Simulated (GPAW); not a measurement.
# AlN (honeycomb monolayer): G0W0 with GPAW, start to end

Wanted: ground state, empty states, screening and self-energy for AlN (honeycomb monolayer).

Program: GPAW 26.7.0. Level of theory: LDA and many-body steps on it, plane waves. Results are calculated unless marked as measured.

Most raw output is cut from this account.

**1. Starting point**

The cell holds 2 atoms: 1 Al and 1 N. Its edges and angles: a = 2.919 Å, b = 2.919 Å, c = 11.400 Å, α = 90.0°, β = 90.0°, γ = 120.0°. Vacuum lies along c.

As a file:

```
Al N
1.0
     2.91926    0.00000    0.00000
    -1.45963    2.52815    0.00000
     0.00000    0.00000   11.40000
Al N
1 1
Direct
  0.33333 0.66667 0.48246
  0.66667 0.33333 0.51754
```

The start is a generated structure, not a measured one.

**2. Relaxation**

This step: GPAW 26.7.0; DFT, LDA, plane waves, PAW.

A relaxation at this level of theory: leftover forces would pass straight into the levels.

The input, run.py:

```python
import json
import numpy as np
from gpaw.mpi import world
from ase import Atoms
from ase.constraints import FixSymmetry
from ase.filters import FrechetCellFilter
from ase.optimize import BFGS
from gpaw import GPAW, PW, FermiDirac

atoms = Atoms(['Al', 'N'],
    cell=[[2.9192576153, 0.0000000000, 0.0000000000],
      [-1.4596288076, 2.5281512550, 0.0000000000],
      [0.0000000000, 0.0000000000, 11.4000000000]],
    scaled_positions=[[0.3333333333, 0.6666666667, 0.4824561404],
      [0.6666666667, 0.3333333333, 0.5175438596]],
    pbc=(True, True, False))
atoms.set_constraint(FixSymmetry(atoms))
atoms.calc = GPAW(mode=PW(700),
    xc='LDA',
    kpts={'size': (9, 9, 1), 'gamma': True},
    occupations=FermiDirac(0.02),
    convergence={'density': 1e-5},
    txt='relax.txt')
steps = []
opt = BFGS(FrechetCellFilter(atoms, mask=[1, 1, 0, 0, 0, 1]), logfile='bfgs.log')
opt.attach(lambda: steps.append([atoms.get_potential_energy(), atoms.cell[:], atoms.positions.copy(), atoms.get_forces()]))
converged = opt.run(fmax=0.03, steps=50)
res = {'converged': bool(converged), 'steps': steps, 'cell': atoms.cell[:], 'frac': atoms.get_scaled_positions()}

if world.rank == 0:
    with open('result.json', 'w') as f:
        json.dump(res, f, default=lambda x: x.tolist())
```

Started as:

```console
$ mpirun -n 4 gpaw python run.py
```

It took 12 s on 4 MPI ranks of Arm Neoverse V2, shared host; peak memory 0.81 GiB.

The steps of the relaxation:

| step | energy less that of the first step (eV) | largest force (eV/Å) |
| --- | --- | --- |
| 1 | 0.0000 | 1.6290 |
| 2 | -0.2727 | 1.6953 |
| 3 | -0.6591 | 0.9823 |
| 4 | -0.6968 | 0.7681 |
| 5 | -0.7551 | 0.0398 |
| 6 | -0.7554 | 0.0024 |

The atoms that moved most (Å):

| atom | dx | dy | dz | length |
| --- | --- | --- | --- | --- |
| Al1 | 0.000 | 0.000 | 0.200 | 0.200 |
| N2 | 0.000 | 0.000 | -0.200 | 0.200 |

The relaxed structure:

```
Al N
1.0
     3.09182    0.00000    0.00000
    -1.54591    2.67759    0.00000
     0.00000    0.00000   11.40000
Al N
1 1
Direct
  0.33333 0.66667 0.50001
  0.66667 0.33333 0.49997
```

**3. Ground state**

The ground-state density comes first.

The input, run.py:

```python
import json
import numpy as np
from gpaw.mpi import world
from ase import Atoms
from gpaw import GPAW, PW, FermiDirac

atoms = Atoms(['Al', 'N'],
    cell=[[3.0918152406, 0.0000000000, 0.0000000000],
      [-1.5459076203, 2.6775905422, 0.0000000000],
      [0.0000000000, 0.0000000000, 11.4000000000]],
    scaled_positions=[[0.3333333333, 0.6666666667, 0.5000000000],
      [0.6666666667, 0.3333333333, 0.5000000000]],
    pbc=(True, True, False))
calc = GPAW(mode=PW(600),
    xc='LDA',
    kpts={'size': (12, 12, 1), 'gamma': True},
    occupations=FermiDirac(0.001),
    nbands=-7,
    convergence={'density': 1e-6, 'bands': -3},
    maxiter=100,
    txt='gs.txt')
atoms.calc = calc
res = {'energy': atoms.get_potential_energy()}
kpts = calc.get_ibz_k_points()
res['kpts'] = kpts
res['eigenvalues'] = [calc.get_eigenvalues(kpt=k) for k in range(len(kpts))]
res['n_electrons'] = calc.get_number_of_electrons()
calc.write('gs.gpw')

if world.rank == 0:
    with open('result.json', 'w') as f:
        json.dump(res, f, default=lambda x: x.tolist())
```

Started as:

```console
$ mpirun -n 4 gpaw python run.py
```

Run time: 4.6 s. Hardware: 4 MPI ranks; peak memory 0.66 GiB.

This step gave:

```yaml
total_energy: -14.96 eV
gap: 3.003 eV
k_of_the_valence_top: 0.3333, 0.3333, 0
k_of_the_conduction_bottom: 0, 0, 0
least_direct_gap: 3.697 eV
```

The gap is indirect, with the least direct gap 0.69 eV higher.

**4. Bands along the symmetry lines**

The cheap functional maps the bands first; the places of the edges decide which points the dearer methods must see.

The input, run.py:

```python
import json
import numpy as np
from gpaw.mpi import world
from gpaw import GPAW

path = [[0.000000, 0.000000, 0.000000],
    [0.062500, 0.000000, 0.000000],
    [0.125000, 0.000000, 0.000000],
    [0.187500, 0.000000, 0.000000],
    [0.250000, 0.000000, 0.000000],
    [0.312500, 0.000000, 0.000000],
    [0.375000, 0.000000, 0.000000],
    [0.437500, 0.000000, 0.000000],
    [0.500000, 0.000000, 0.000000],
    [0.479167, 0.041667, 0.000000],
    [0.458333, 0.083333, 0.000000],
    [0.437500, 0.125000, 0.000000],
    [0.416667, 0.166667, 0.000000],
    [0.395833, 0.208333, 0.000000],
    [0.375000, 0.250000, 0.000000],
    [0.354167, 0.291667, 0.000000],
    [0.333333, 0.333333, 0.000000],
    [0.291667, 0.291667, 0.000000],
    [0.250000, 0.250000, 0.000000],
    [0.208333, 0.208333, 0.000000],
    [0.166667, 0.166667, 0.000000],
    [0.125000, 0.125000, 0.000000],
    [0.083333, 0.083333, 0.000000],
    [0.041667, 0.041667, 0.000000],
    [0.000000, 0.000000, 0.000000]]
calc = GPAW('gs.gpw').fixed_density(kpts=path,
    symmetry='off',
    nbands=14,
    convergence={'bands': 10},
    txt='bands.txt')
res = {}
kpts = calc.get_ibz_k_points()
res['kpts'] = kpts
res['eigenvalues'] = [calc.get_eigenvalues(kpt=k) for k in range(len(kpts))]
res['n_electrons'] = calc.get_number_of_electrons()

if world.rank == 0:
    with open('result.json', 'w') as f:
        json.dump(res, f, default=lambda x: x.tolist())
```

Started as:

```console
$ mpirun -n 4 gpaw python run.py
```

Wall time 5.2 s (4 MPI ranks); peak memory 0.71 GiB; 20 s of CPU time.

Numbers from this step:

```yaml
gap: 3.003 eV
k_of_the_valence_top: 0.3333, 0.3333, 0
k_of_the_conduction_bottom: 0, 0, 0
least_direct_gap: 3.697 eV
```

The gap is 3.003 eV, as in the run before at this level.

The electronic bands at the labelled points (eV, zero at the top of the highest filled band; v1 is the highest filled band, c1 the lowest empty one):

| point | v4 | v3 | v2 | v1 | c1 | c2 | c3 | c4 |
| --- | --- | --- | --- | --- | --- | --- | --- | --- |
| Γ | -13.62 | -2.36 | -0.69 | -0.69 | 3.00 | 5.36 | 5.79 | 8.39 |
| halfway | -12.97 | -3.01 | -1.53 | -1.09 | 4.60 | 5.92 | 7.17 | 8.76 |
| M | -12.12 | -4.93 | -1.43 | -0.31 | 5.29 | 6.24 | 8.40 | 9.87 |
| halfway | -12.03 | -4.63 | -2.37 | -0.17 | 5.60 | 7.25 | 8.64 | 9.36 |
| K | -11.91 | -3.86 | -3.71 | 0.00 | 6.05 | 8.21 | 8.27 | 9.20 |
| halfway | -12.78 | -3.28 | -1.53 | -1.28 | 5.08 | 6.00 | 7.66 | 8.92 |
| Γ | -13.62 | -2.36 | -0.69 | -0.69 | 3.00 | 5.36 | 5.79 | 8.39 |

**5. Empty states on the mesh, 12×12×1 mesh, 224 bands**

The sums over transitions need many empty states on a uniform mesh; this step solves for them.

The input, run.py:

```python
import json
import numpy as np
from gpaw.mpi import world
from gpaw import GPAW

calc = GPAW('gs.gpw').fixed_density(kpts={'size': (12, 12, 1), 'gamma': True},
    nbands=261,
    convergence={'bands': 224},
    txt='nscf.txt')
calc.write('full.gpw', mode='all')
res = {}
kpts = calc.get_ibz_k_points()
res['kpts'] = kpts
res['eigenvalues'] = [calc.get_eigenvalues(kpt=k) for k in range(len(kpts))]
res['n_electrons'] = calc.get_number_of_electrons()

if world.rank == 0:
    with open('result.json', 'w') as f:
        json.dump(res, f, default=lambda x: x.tolist())
```

Started as:

```console
$ mpirun -n 4 gpaw python run.py
```

Run time: 2.5 min. Hardware: 4 MPI ranks; peak memory 1.1 GiB; 9.8 min of CPU time.

Numbers from this step:

| Item | Value |
| --- | --- |
| gap | 3.003 eV |
| k of the valence top | 0.3333, 0.3333, 0 |
| k of the conduction bottom | 0, 0, 0 |
| least direct gap | 3.697 eV |
| k points computed | 19 |
| lowest point of the top converged band, above the valence top | 96.0812 eV |

On this mesh the gap is 3.003 eV.

**6. Screening and self-energy, 12×12×1 mesh, 99 bands, screening to 60 eV**

G0W0 replaces the xc potential by the self-energy, built once from these orbitals. Only a window of levels is corrected, while the sums run over the empty bands that the input names.

This step: G0W0 on LDA, plane waves, PAW.

The input, run.py:

```python
import json
import numpy as np
from gpaw.mpi import world
from gpaw.response.g0w0 import G0W0

gw = G0W0('full.gpw',
    filename='gw',
    kpts=[0, 9],
    bands=(2, 6),
    ecut=60,
    nbands=99,
    truncation='2D',
    integrate_gamma='sphere',
    q0_correction=True,
    frequencies={'type': 'nonlinear', 'domega0': 0.15, 'omega2': 15.0},
    eta=0.1,
    nblocksmax=True)
gw.calculate()
res = {mode: {k: v for k, v in r.items() if k != 'sigma_eskwn'}
       for mode, r in gw.all_results.items()}

if world.rank == 0:
    with open('result.json', 'w') as f:
        json.dump(res, f, default=lambda x: x.tolist())
```

Started as:

```console
$ mpirun -n 4 gpaw python run.py
```

Elapsed: 2.2 min, on 4 MPI ranks; peak memory 1.7 GiB.

This step gave:

```
G0W0 gap on the points computed              : 5.374 eV
least direct G0W0 gap on the computed points : 5.896 eV
Z at the valence top                         : 0.7789
Z at the conduction bottom                   : 0.8572
starting gap on the mesh                     : 3.003 eV
k of the valence top                         : 0.3333, 0.3333, 0
k of the conduction bottom                   : 0, 0, 0
```

The gap on the mesh goes from 3.00 eV to 5.37 eV, a correction of +2.37 eV.

Limits: finite bands, cutoff and mesh. v1 is the top filled band, c1 the lowest empty one. The levels before and after the correction (eV, zero at the valence-band top of each column):

|  | conduction bottom | valence top |
| --- | --- | --- |
| Kohn-Sham | 3.00 | 0.00 |
| G0W0 | 5.37 | 0.00 |

|  | level | energy (eV) |
| --- | --- | --- |
| Kohn-Sham | Γ v2-v1 | -0.694 |
| Kohn-Sham | Γ c1 | 3.003 |
| Kohn-Sham | Γ c2 | 5.361 |
| Kohn-Sham | (0.333 0.333 0) v2 | -3.711 |
| Kohn-Sham | (0.333 0.333 0) v1 | 0.000 |
| Kohn-Sham | (0.333 0.333 0) c1 | 6.051 |
| Kohn-Sham | (0.333 0.333 0) c2 | 8.215 |
| G0W0 | Γ v2-v1 | -0.522 |
| G0W0 | Γ c1 | 5.374 |
| G0W0 | Γ c2 | 7.552 |
| G0W0 | (0.333 0.333 0) v2 | -3.979 |
| G0W0 | (0.333 0.333 0) v1 | 0.000 |
| G0W0 | (0.333 0.333 0) c1 | 8.763 |
| G0W0 | (0.333 0.333 0) c2 | 11.086 |

**7. Where the time went**

Times are wall times on 4 MPI ranks of Arm Neoverse V2, shared host, good to a factor of about two.

| step | time | share | memory (GiB) |
| --- | --- | --- | --- |
| relaxation | 12 s | 4 % | 0.81 |
| ground state | 4.6 s | 2 % | 0.66 |
| bands along the symmetry lines | 5.2 s | 2 % | 0.71 |
| empty states on the mesh | 2.5 min | 49 % | 1.1 |
| screening and self-energy | 2.2 min | 43 % | 1.7 |

**8. Outcome**

```yaml
lda_gap: 3.00 eV, indirect
g0w0_gap_on_the_mesh: 5.37 eV
gw_settings: 12×12×1 mesh, 99 bands, screening to 60 eV, full frequency, Hilbert transform
known_limits: not at the basis limit
```

In words: G0W0 moves the gap on the mesh from 3.00 eV to 5.37 eV (+2.37 eV), with Z of 0.78 and 0.86 at the edges. Only 2 of the mesh's irreducible points were corrected, so a valley elsewhere could overtake. Bands and cutoff are finite, so the gap is not at the basis limit. The miss can reach some tenths of an eV and take either sign; the mesh is an error of its own. These stock PAW sets were not made for GW. In the G0W0 run levels were corrected at 2 k points alone, so a gap called «on the mesh» is the least over those, and an edge elsewhere would be missed.

[Paths, hosts, dates, memory and timing lines, banners, echoed tables and standing remarks are left out of the program output.]

[Logs are printed without paths, hosts, clocks, repeated set-up lines and the standing remarks that a program may print on its own settings, such as how far it seeks lower states.]

[Runs of the session that timed out or met a known fault of the program may be left out.]

[Hosts, paths, dates, database ids (printed as entryN), source tags and the programs' standing remarks are cut or masked in the printed files.]
